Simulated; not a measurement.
**Random wurtzite alloy of AlN and GaN (72 atoms): cheaper and dearer calculations compared**

Aim: see how far forces, energy, pressure and gap of random wurtzite alloy of AlN and GaN (72 atoms) move when the settings change, and what each change costs. A setting counts as converged where the r.m.s. difference of forces stays under 1 % of the r.m.s. force.

Program: an electronic-structure code. Level of theory: Kohn-Sham DFT, PBE, PAW (set soft_2), plane waves. Results are calculated unless marked as measured.

### 1. The structure

The cell holds 72 atoms: 18 Ga, 36 N and 18 Al. Cell: a = 9.451 Å, b = 9.452 Å, c = 10.167 Å, α = 90.0°, β = 90.0°, γ = 120.0°. It derives from AlN (wurtzite) and GaN, repeated 3×3×2. Wurtzite AlN, 3 x 3 x 2 conventional cells, 18 of 36 Al sites given to Ga at random (x = 0.500), lattice by Vegard's rule (a = 3.151 Å, c = 5.083 Å); not relaxed, displaced by a Gaussian of 0.02 Å.

Structure file:

```cif
data_structure
_symmetry_space_group_name_H-M 'P 1'
_symmetry_Int_Tables_number 1
_cell_length_a 9.4515
_cell_length_b 9.4515
_cell_length_c 10.1670
_cell_angle_alpha 90.000
_cell_angle_beta 90.000
_cell_angle_gamma 120.000
_cell_volume 786.55
loop_
_atom_site_label
_atom_site_type_symbol
_atom_site_fract_x
_atom_site_fract_y
_atom_site_fract_z
_atom_site_occupancy
Ga1 Ga 0.00176 0.00211 0.00106 1
N2 N 0.11097 0.22510 0.06062 1
Al3 Al 0.11106 0.22216 0.24812 1
N4 N 0.99676 0.00158 0.30909 1
Ga5 Ga 0.00144 0.00161 0.49912 1
N6 N 0.10949 0.22445 0.56065 1
Al7 Al 0.11061 0.22396 0.74724 1
N8 N 0.00299 0.00472 0.80929 1
Al9 Al 0.99935 0.33638 0.00045 1
N10 N 0.10478 0.55228 0.06044 1
Al11 Al 0.10872 0.55463 0.24850 1
N12 N 0.99881 0.33457 0.31098 1
Ga13 Ga 0.00175 0.33776 0.49645 1
N14 N 0.11027 0.55477 0.56137 1
Al15 Al 0.10680 0.55212 0.74992 1
N16 N 0.99953 0.33497 0.80953 1
Ga17 Ga 0.99627 0.66497 0.99734 1
N18 N 0.11083 0.88759 0.05853 1
Al19 Al 0.10930 0.88932 0.25380 1
N20 N 0.99679 0.66459 0.30958 1
Ga21 Ga 0.99399 0.66391 0.50258 1
N22 N 0.11147 0.88868 0.56243 1
Ga23 Ga 0.11451 0.89011 0.74908 1
N24 N 0.00173 0.67033 0.80737 1
Al25 Al 0.33721 0.00105 0.00055 1
N26 N 0.44714 0.22273 0.05965 1
Al27 Al 0.44668 0.22706 0.24818 1
N28 N 0.33067 0.99882 0.31206 1
Ga29 Ga 0.33366 0.99806 0.50205 1
N30 N 0.44485 0.21935 0.55835 1
Al31 Al 0.44530 0.22201 0.74904 1
N32 N 0.33176 0.00002 0.81229 1
Al33 Al 0.33673 0.33259 0.99940 1
N34 N 0.44571 0.55826 0.06161 1
Al35 Al 0.44396 0.55232 0.24908 1
N36 N 0.33442 0.33683 0.31319 1
Ga37 Ga 0.33647 0.33560 0.50216 1
N38 N 0.44980 0.56218 0.55989 1
Al39 Al 0.45067 0.55957 0.75188 1
N40 N 0.33564 0.33571 0.80721 1
Ga41 Ga 0.32955 0.66641 0.99886 1
N42 N 0.44430 0.88882 0.06515 1
Al43 Al 0.44165 0.88615 0.25007 1
N44 N 0.33176 0.66652 0.30973 1
Al45 Al 0.33231 0.66556 0.50026 1
N46 N 0.44089 0.88823 0.56177 1
Ga47 Ga 0.44651 0.89163 0.74881 1
N48 N 0.33696 0.66970 0.80947 1
Ga49 Ga 0.67041 0.00343 0.00180 1
N50 N 0.78069 0.22516 0.05707 1
Ga51 Ga 0.77936 0.22243 0.24834 1
N52 N 0.66831 0.99814 0.31209 1
Ga53 Ga 0.66786 0.00380 0.50263 1
N54 N 0.77527 0.22583 0.56283 1
Ga55 Ga 0.78244 0.22056 0.75351 1
N56 N 0.66852 0.00351 0.81044 1
Al57 Al 0.66573 0.33303 0.99825 1
N58 N 0.77682 0.55571 0.06257 1
Al59 Al 0.77486 0.55348 0.24914 1
N60 N 0.66770 0.33260 0.30897 1
Ga61 Ga 0.66504 0.33264 0.49682 1
N62 N 0.77951 0.55819 0.56107 1
Al63 Al 0.77555 0.55488 0.74887 1
N64 N 0.66476 0.33155 0.81170 1
Ga65 Ga 0.66553 0.66649 0.00159 1
N66 N 0.78172 0.89614 0.06001 1
Ga67 Ga 0.77632 0.88645 0.24942 1
N68 N 0.66815 0.66564 0.31002 1
Al69 Al 0.66676 0.66091 0.50286 1
N70 N 0.78007 0.88809 0.55650 1
Ga71 Ga 0.77718 0.88965 0.74874 1
N72 N 0.66421 0.66569 0.81029 1
```

Limits known from the start: The host structure and its lattice constant were typed by rule, without a check against the phase diagram. Sampling is at Γ alone, for a cell whose shortest periodic width is 8 Å.

### 2. Plane-wave single point

The first run fixes the reference, at a cutoff of 420 eV.

input.yaml reads:

```yaml
crystal:
  lattice:
    - [9.4515, 0.0, 0.0]
    - [-4.72575, 8.18524, 0.0]
    - [0.0, 0.0, 10.167]
  atoms:
    - { symbol: Ga, position: [0.00176, 0.00211, 0.00106] }
    - { symbol: "N", position: [0.11097, 0.2251, 0.06062] }
    - { symbol: Al, position: [0.11106, 0.22216, 0.24812] }
    - { symbol: "N", position: [0.99676, 0.00158, 0.30909] }
    [... 62 atom lines left out ...]
    - { symbol: Ga, position: [0.77632, 0.88645, 0.24942] }
    - { symbol: "N", position: [0.66815, 0.66564, 0.31002] }
    - { symbol: Al, position: [0.66676, 0.66091, 0.50286] }
    - { symbol: "N", position: [0.78007, 0.88809, 0.5565] }
    - { symbol: Ga, position: [0.77718, 0.88965, 0.74874] }
    - { symbol: "N", position: [0.66421, 0.66569, 0.81029] }
kpoints:
  mp_grid: { grid: [1, 1, 1] }
hamiltonian:
  xc: pbe
scf:
  occupations: { method: fixed }
output:
  forces: true
  stress: true
  populations: true
  dos:
    method: { smearing: { sigma: 0.1 } }
    de: 0.1
    projected: { site_lists: { Al: [Al], Ga: [Ga], "N": ["N"] } }
  eigenvalues: true
  bader: true
  write_density: true
  write_potential: true
  volumetric_format: npy
  elf: true
```

Run with:

```
> dft run input.yaml --threads 4 --pin off --max-ram 8192MiB --backend cpu --events-out ev --progress --plain --runs-dir out
```

Numbers of over 12 decimals in the logs are rounded to 6 here.

The log of the run:

```text
Engine: dft, aarch64-unknown-linux-gnu
Pseudopotentials: kind: paw
Pseudopotential: Ga, paw, valence charge 13, recommended cutoff 420 eV (normal), Ga.paw
Pseudopotential: N, paw, valence charge 5, recommended cutoff 420 eV (normal), N.paw
Pseudopotential: Al, paw, valence charge 3, recommended cutoff 420 eV (normal), Al.paw
[... 5 lines on functional and potentials left out ...]
Crystal: 72 atoms, lattice volume = 786.548 Å³
Basis set: ecut = 420 eV, 15357 PW (Γ), exchange–correlation on 128×128×144 points (8 copies of the dense FFT grid, shifted against one another)
Bands: 306, of which v1, the nominal top of the filled ones, is band 234 counted from 1 (233 counted from 0)
Symmetry: 1 space group operations
Space group: P1 (ITA 1), of the structure as read, at distance tolerance 9.2e-5 Å
k-points: 1
[... 7 lines on functional and potentials left out ...]
Initial density: superposition of atomic densities (neutral atoms: chi_scale 0, normalization atom), corrected by the library's trained network
Initial wavefunctions: pseudopotential atomic-orbital guess
Functional: x = pbe(κ = 0.804, μ = 0.219515), c = pbe(β = 0.066725)
SCF iter   1: F=—  HF=-91652.464279 eV  |F-HF|=—  |Δ(HF+E_count)|=         —  Δρ=4.89e-3  dr2=1.99e-1  ethr=1.77e-3  ⟨swp⟩=5.0  Hψ=991  notcnv=0  defer=67
preconditioner: auto → Resta (q_TF=auto, 2.502 Å⁻¹)  ε∞=4.4  [insulator: Δε(μ)=2.924 eV  Ē_g=15.601 eV  n_scr=212 (ndim 8)  ℏωp=28.6 eV  f_vac=0.000  ε∞_Penn≈4.4]
SCF iter   2: F=—  HF=-91652.420713 eV  |F-HF|=—  |Δ(HF+E_count)|=   4.36e-2  Δρ=1.99e-3  dr2=2.23e-2  ethr=4.26e-5  ⟨swp⟩=2.0  Hψ=584  notcnv=0  defer=70
SCF iter   3: F=—  HF=-91652.421091 eV  |F-HF|=—  |Δ(HF+E_count)|=   3.79e-4  Δρ=9.28e-4  dr2=6.15e-3  ethr=4.76e-6  ⟨swp⟩=2.0  Hψ=242  notcnv=0  defer=70
SCF iter   4: F=—  HF=-91652.421981 eV  |F-HF|=—  |Δ(HF+E_count)|=   8.90e-4  Δρ=2.23e-4  dr2=3.57e-4  ethr=1.31e-6  ⟨swp⟩=2.0  Hψ=350  notcnv=0  defer=70
SCF iter   5: F=—  HF=-91652.421925 eV  |F-HF|=—  |Δ(HF+E_count)|=   5.53e-5  Δρ=1.01e-4  dr2=6.12e-5  ethr=7.63e-8  ⟨swp⟩=2.0  Hψ=474  notcnv=0  defer=66
SCF iter   6: F=—  HF=-91652.420333 eV  |F-HF|=—  |Δ(HF+E_count)|=   1.59e-3  Δρ=3.43e-5  dr2=9.75e-6  ethr=1.31e-8  ⟨swp⟩=2.0  Hψ=540  notcnv=0  defer=67
SCF iter   7: F=—  HF=-91652.420336 eV  |F-HF|=—  |Δ(HF+E_count)|=   2.25e-6  Δρ=1.14e-5  dr2=9.13e-7  ethr=2.08e-9  ⟨swp⟩=2.0  Hψ=473  notcnv=0  defer=67
SCF iter   8: F=-91652.420336 eV  HF=-91652.420336 eV  |F-HF|=2.60e-8  |Δ(HF+E_count)|=   4.18e-7  Δρ=2.84e-6  dr2=6.91e-8  ethr=2.14e-11  ⟨swp⟩=17.0  Hψ=2858  notcnv=0
SCF 1 converged in 8 iterations: F = -91652.420336 eV  dr2 = 6.91e-8
  greatest PAW one-centre occupation: 0.995 electrons in one spin orbital (limit 2), on the Ga atom at site 22 (counted from 0), in its partial waves of l = 2
SCF converged after 8 iterations
Free energy (F): -91652.420336 eV
Harris-Foulkes:  -91652.420336 eV  (|F-HF|=2.60e-8)
Internal energy: -91652.420336 eV  (E = F + TS)
E sigma→0 (E₀):  -91652.420336 eV
Fermi energy:    8.624512 eV
--- Per-component energies (eV) ---
  E_band       = 73.722058
  E_kinetic    = 7338.999179
  E_local      = -48876.244969  (includes V_loc(G=0)·N_el)
  E_nonlocal   = 9536.379997
  E_hartree    = 22366.854132
  E_xc         = -4153.320521
  E_vxc        = -4361.140141  (∫ρ·V_xc dr)
  E_paw        = -48883.775276  (= ΣΔE_a)
  E_vpaw       = -8297.984640  (= ΣTr[D̂ρ^β])
  E_aug_tail   = 0.002213  (compensation charges beyond the density's cutoff)
  E_ewald      = -28981.315091
  E_smearing   = -0.000000  (= −TS)
  E_closure    = -0.000000  (closes the sum)
  Σ components = -91652.420336   (vs F -91652.420336, Δ=0.00e0)
--- Forces (eV/Å), atoms counted from 1 ---
  atom   1  Ga     0.31607970     0.01199231    -0.47497473
  atom   2  N      0.44192775     1.13140570     0.15277713
  atom   3  Al    -0.15986438     0.16451090     0.46498196
  atom   4  N      1.46427281     0.54279436    -0.55342102
  atom   5  Ga     0.03029680     0.02771191    -0.00731295
  atom   6  N      0.43374327     0.09093446     0.65164448
  atom   7  Al     0.27480410     0.09203898     0.48365380
  atom   8  N     -0.20364802     0.47367469    -0.25962817
  atom   9  Al     0.48670926    -0.41555576    -0.23725413
  atom  10  N      0.43290671    -0.37780734     0.46442041
  atom  11  Al    -0.01297520     0.35553502     0.42009725
  atom  12  N      1.14133608     0.36328533    -1.28895311
  atom  13  Ga    -0.36763554    -0.61154752     0.61380002
  atom  14  N      0.72320117     0.80379983     0.58628779
[...]
atom  71  Ga     0.50784190     0.09979384    -0.12678460
  atom  72  N      0.74479519    -0.39498005    -0.43504526
  max |Σ_I F_I| component: 2.70e-4 eV/Å
--- Stress (GPa, compression-positive) ---
        5.890777       0.247748       0.190747
        0.247750       5.826947      -0.278331
        0.190744      -0.278350       4.814483
  P = ⅓ Tr σ = 5.5107 GPa (55.107 kbar)
--- Band table (eV) ---
  k-point 0: bands = ["-7.1181", "-6.5748", "-6.5229", "-6.3813", [... 290 levels ...], "17.6800", "17.7471", "17.7631", "17.8507", "17.9258", "17.9469", "18.0000", "18.0789", "18.0988", "18.1701", "18.4258", "18.4882"]
--- Löwdin populations: 72 sites ---
  site symbol       q [e]
     0     Ga     12.2263
     1      N      5.9614
     2     Al      1.8844
[...]
71      N      5.9078
  spilling = 0.003926 (of n_electrons = 468.000000)
--- Bader charges: 72 sites ---
  site symbol  charge [e]  shift [e]
     0     Ga      1.5995     0.0138
     1      N     -2.2249     0.0027
     2     Al      2.4284     0.0009
[...]
71      N     -2.0308     0.0056
  estimated error of the sums over rays = 5.4e-4 e
```

Run time: 3.4 min. Hardware: 4 threads of Arm Neoverse V2, shared host; peak memory 1 GiB.

The column dr2 measures how far the density is from self-consistency, as an energy; F and HF (Harris–Foulkes) agree once it is small.

Read from the output:

```yaml
free_energy: -91652.4203 eV
free_energy_per_atom: -1272.9503 eV/atom
scf_cycles: 8
pressure: 5.511 GPa
r_m_s_force_component: 0.5859 eV/Å
longest_force: 1.812 eV/Å
fermi_energy: 8.625 eV
spacing_of_highest_filled_and_lowest_empty_level: 2.896 eV
spilling_of_the_projection: 0.003926
```

The r.m.s. force component of 0.59 eV/Å and the pressure of 5.5 GPa set the scale for the differences below.

### 3. Cutoff 300 eV

A lower cutoff means fewer plane waves; the question is what that does to the forces. It goes from 420 to 300 eV.

Edit input.yaml of step 2 so:

```diff
@@ -22,6 +22,3 @@
   eigenvalues: true
-  bader: true
-  write_density: true
-  write_potential: true
-  volumetric_format: npy
-  elf: true
+basis:
+  ecutwfc: "300 eV"
```

The log of the run:

```text
Warning: basis.ecutwfc = 300 eV is below the records' recommended 420 eV, and the density's cutoff is lower with it unless basis.ecutrho_ratio is high enough to keep the records' density cutoff: compare with a run at a higher cutoff
[...]
Crystal: 72 atoms, lattice volume = 786.548 Å³
Basis set: ecut = 300 eV, 9287 PW (Γ), exchange–correlation on 108×108×120 points (8 copies of the dense FFT grid, shifted against one another)
Bands: 306, of which v1, the nominal top of the filled ones, is band 234 counted from 1 (233 counted from 0)
Symmetry: 1 space group operations
[...]
k-points: 1
[...]
SCF iter   1: F=—  HF=-91640.996994 eV  |F-HF|=—  |Δ(HF+E_count)|=         —  Δρ=9.11e-3  dr2=1.73e-1  ethr=1.77e-3  ⟨swp⟩=5.0  Hψ=988  notcnv=0  defer=66
[...]
SCF iter   9: F=-91641.044529 eV  HF=-91641.044529 eV  |F-HF|=5.41e-8  |Δ(HF+E_count)|=   1.78e-7  Δρ=3.67e-6  dr2=8.09e-8  ethr=2.14e-11  ⟨swp⟩=16.0  Hψ=1825  notcnv=0
SCF 1 converged in 9 iterations: F = -91641.044529 eV  dr2 = 8.09e-8
[...]
SCF converged after 9 iterations
Free energy (F): -91641.044529 eV
[...]
Internal energy: -91641.044529 eV  (E = F + TS)
E sigma→0 (E₀):  -91641.044529 eV
Fermi energy:    8.610094 eV
[...]
--- Forces (eV/Å), atoms counted from 1 ---
  atom   1  Ga     0.33773109     0.01806864    -0.49241865
  atom   2  N      0.46253627     1.18649466     0.15311678
  atom   3  Al    -0.16729506     0.17141986     0.47405417
  atom   4  N      1.53930910     0.56894885    -0.55791710
  atom   5  Ga     0.05266250     0.03652155    -0.00786655
  atom   6  N      0.46147831     0.09699118     0.66044644
  atom   7  Al     0.27695868     0.09575809     0.48044962
  atom   8  N     -0.21026871     0.48777693    -0.25937115
  atom   9  Al     0.50072083    -0.43547879    -0.26911649
  atom  10  N      0.46416090    -0.38069789     0.48262188
  atom  11  Al    -0.01444126     0.36092060     0.41703896
  atom  12  N      1.20501602     0.38577316    -1.35399245
  atom  13  Ga    -0.39628172    -0.65321079     0.65694452
  atom  14  N      0.75803834     0.86323388     0.61006391
[...]
atom  71  Ga     0.52058281     0.09993220    -0.12982779
  atom  72  N      0.79207059    -0.40163471    -0.43490924
  max |Σ_I F_I| component: 1.67e-3 eV/Å
--- Stress (GPa, compression-positive) ---
        5.768488       0.267724       0.212175
        0.267727       5.685180      -0.301909
        0.212172      -0.301928       4.939379
  P = ⅓ Tr σ = 5.4643 GPa (54.643 kbar)
--- Band table (eV) ---
[...]
--- Löwdin populations: 72 sites ---
  site symbol       q [e]
     0     Ga     12.2218
     1      N      5.9698
     2     Al      1.8785
[...]
71      N      5.9160
  spilling = 0.003711 (of n_electrons = 468.000000)
```

Wall time 6.2 s (4 threads); peak memory 0.76 GiB.

The program notes that the cutoff lies under the one recommended for these potentials.

Forces differ from the reference by 31 meV/Å r.m.s., 5.3 % of their size, far over a tolerance of 1 %; the energy by +158 meV/atom, the pressure by -0.046 GPa and the gap by -0.026 eV. The setting is coarser than the default on purpose.

### 4. Own harder PAW set (1020 eV)

The potentials are swapped, which tests an error that a higher cutoff doesn't remove. The valence count goes from 468 to 756 electrons, so the frozen core changes too. Besides, the cutoff goes from 420 to 1020 eV.

This step: Kohn-Sham DFT, PBE, PAW (dft set), plane waves.

input.yaml, the sections that differ from step 3:

```yaml
hamiltonian:
  xc: pbe
  pseudopotentials: { kind: paw, source: dft }
output:
  forces: true
  stress: true
  populations: true
  dos:
    method: { smearing: { sigma: 0.08 } }
    de: 0.1
    projected: { site_lists: { Al: [Al], Ga: [Ga], "N": ["N"] } }
  eigenvalues: true
# crystal, kpoints, scf: as in step 3
# basis: removed
```

The log of the run:

```text
[...]
Crystal: 72 atoms, lattice volume = 786.548 Å³
Basis set: ecut = 1020 eV, 58247 PW (Γ), exchange–correlation on 240×240×240 points (8 copies of the dense FFT grid, shifted against one another)
Bands: 454, of which v1, the nominal top of the filled ones, is band 378 counted from 1 (377 counted from 0)
Symmetry: 1 space group operations
[...]
k-points: 1
[...]
SCF iter   1: F=—  HF=-209122.251914 eV  |F-HF|=—  |Δ(HF+E_count)|=         —  Δρ=1.18e-1  dr2=1.08e2  ethr=3.10e-3  ⟨swp⟩=5.0  Hψ=1649  notcnv=0  defer=74
[...]
SCF iter  10: F=—  HF=-209094.541509 eV  |F-HF|=—  |Δ(HF+E_count)|=   6.66e-7  Δρ=7.23e-6  dr2=2.16e-7  ethr=1.44e-10  ⟨swp⟩=2.0  Hψ=759  notcnv=0  defer=74
SCF iter  11: F=-209094.541509 eV  HF=-209094.541509 eV  |F-HF|=3.08e-8  |Δ(HF+E_count)|=   6.41e-8  Δρ=4.08e-6  dr2=5.72e-8  ethr=1.32e-11  ⟨swp⟩=18.0  Hψ=3488  notcnv=0
SCF 1 converged in 11 iterations: F = -209094.541509 eV  dr2 = 5.72e-8
[...]
SCF converged after 11 iterations
Free energy (F): -209094.541509 eV
[...]
Internal energy: -209094.541509 eV  (E = F + TS)
E sigma→0 (E₀):  -209094.541509 eV
Fermi energy:    10.134166 eV
[...]
Σ components = -209094.541509   (vs F -209094.541509, Δ=0.00e0)
--- Forces (eV/Å), atoms counted from 1 ---
  atom   1  Ga     0.31380941     0.01171430    -0.47416216
  atom   2  N      0.44062711     1.12993455     0.15285367
  atom   3  Al    -0.15882250     0.16543202     0.46477959
  atom   4  N      1.46267560     0.54196620    -0.55294539
[...]
atom  72  N      0.74493036    -0.39385019    -0.43416082
  max |Σ_I F_I| component: 2.23e-4 eV/Å
--- Stress (GPa, compression-positive) ---
        5.770209       0.245672       0.190128
        0.245672       5.706807      -0.277308
        0.190128      -0.277308       4.723986
  P = ⅓ Tr σ = 5.4003 GPa (54.003 kbar)
--- Band table (eV) ---
[...]
--- Löwdin populations: 72 sites ---
  site symbol       q [e]
     0     Ga     20.1828
     1      N      5.9446
     2     Al      9.9299
[...]
71      N      5.9058
  spilling = 0.002288 (of n_electrons = 756.000000)
```

The job ended after 54 s (4 threads; peak memory 4.3 GiB; 3.5 min of CPU time).

Keys that differ from the reference: hamiltonian.pseudopotentials.kind = "paw" and hamiltonian.pseudopotentials.source = "dft".

Forces differ from the reference by 1.4 meV/Å r.m.s., 0.23 % of their size; the pressure by -0.11 GPa and the gap by +0.014 eV.

### 5. Functional revPBE

This functional strengthens the gradient correction of exchange, which tends to weaken binding against PBE.

This step: Kohn-Sham DFT, revPBE, PAW (set soft_2), plane waves.

input.yaml, the sections that differ from step 4:

```yaml
hamiltonian:
  xc: revpbe
output:
  forces: true
  stress: true
  populations: true
  dos:
    method: { smearing: { sigma: 0.15 } }
    de: 0.1
    projected: { site_lists: { Al: [Al], Ga: [Ga], "N": ["N"] } }
  eigenvalues: true
# crystal, kpoints, scf: as in step 4
```

The log of the run:

```text
[...]
Crystal: 72 atoms, lattice volume = 786.548 Å³
Basis set: ecut = 420 eV, 15357 PW (Γ), exchange–correlation on 128×128×144 points (8 copies of the dense FFT grid, shifted against one another)
Bands: 306, of which v1, the nominal top of the filled ones, is band 234 counted from 1 (233 counted from 0)
Symmetry: 1 space group operations
[...]
k-points: 1
[...]
SCF iter   1: F=—  HF=-91799.338299 eV  |F-HF|=—  |Δ(HF+E_count)|=         —  Δρ=6.19e-3  dr2=3.17e-1  ethr=1.77e-3  ⟨swp⟩=5.0  Hψ=989  notcnv=0  defer=68
[...]
SCF iter   8: F=—  HF=-91799.266591 eV  |F-HF|=—  |Δ(HF+E_count)|=   1.46e-6  Δρ=4.65e-6  dr2=1.86e-7  ethr=4.45e-10  ⟨swp⟩=2.0  Hψ=474  notcnv=0  defer=67
SCF iter   9: F=-91799.266591 eV  HF=-91799.266591 eV  |F-HF|=3.64e-8  |Δ(HF+E_count)|=   1.31e-7  Δρ=2.72e-6  dr2=5.54e-8  ethr=2.14e-11  ⟨swp⟩=15.0  Hψ=1736  notcnv=0
SCF 1 converged in 9 iterations: F = -91799.266591 eV  dr2 = 5.54e-8
[...]
SCF converged after 9 iterations
Free energy (F): -91799.266591 eV
[...]
Internal energy: -91799.266591 eV  (E = F + TS)
E sigma→0 (E₀):  -91799.266591 eV
Fermi energy:    8.723243 eV
[...]
Σ components = -91799.266591   (vs F -91799.266591, Δ=0.00e0)
--- Forces (eV/Å), atoms counted from 1 ---
  atom   1  Ga     0.32648466     0.01672247    -0.47406237
  atom   2  N      0.44430970     1.16211566     0.14967735
  atom   3  Al    -0.15272725     0.17204712     0.46866921
  atom   4  N      1.48717383     0.55842295    -0.57192006
[...]
atom  72  N      0.75894145    -0.40849949    -0.44806753
  max |Σ_I F_I| component: 3.35e-4 eV/Å
--- Stress (GPa, compression-positive) ---
        8.848298       0.252457       0.196645
        0.252460       8.788063      -0.288544
        0.196641      -0.288568       7.655299
  P = ⅓ Tr σ = 8.4306 GPa (84.306 kbar)
--- Band table (eV) ---
[...]
--- Löwdin populations: 72 sites ---
  site symbol       q [e]
     0     Ga     12.2158
     1      N      5.9707
     2     Al      1.8746
[...]
71      N      5.9172
  spilling = 0.003977 (of n_electrons = 468.000000)
```

The job ended after 8.7 s (4 threads; peak memory 1 GiB).

Forces differ from the reference by 12 meV/Å r.m.s., 2.1 % of their size; the pressure by +2.9 GPa and the gap by +0.029 eV.

(Part 1 of 2 ends here.)

[Logs are printed without paths, hosts, clocks, repeated set-up lines and the standing remarks that a program may print on its own settings, such as how far it seeks lower states.]

[Hosts, paths, dates, database ids (printed as entryN), source tags and the programs' standing remarks are cut or masked in the printed files.]
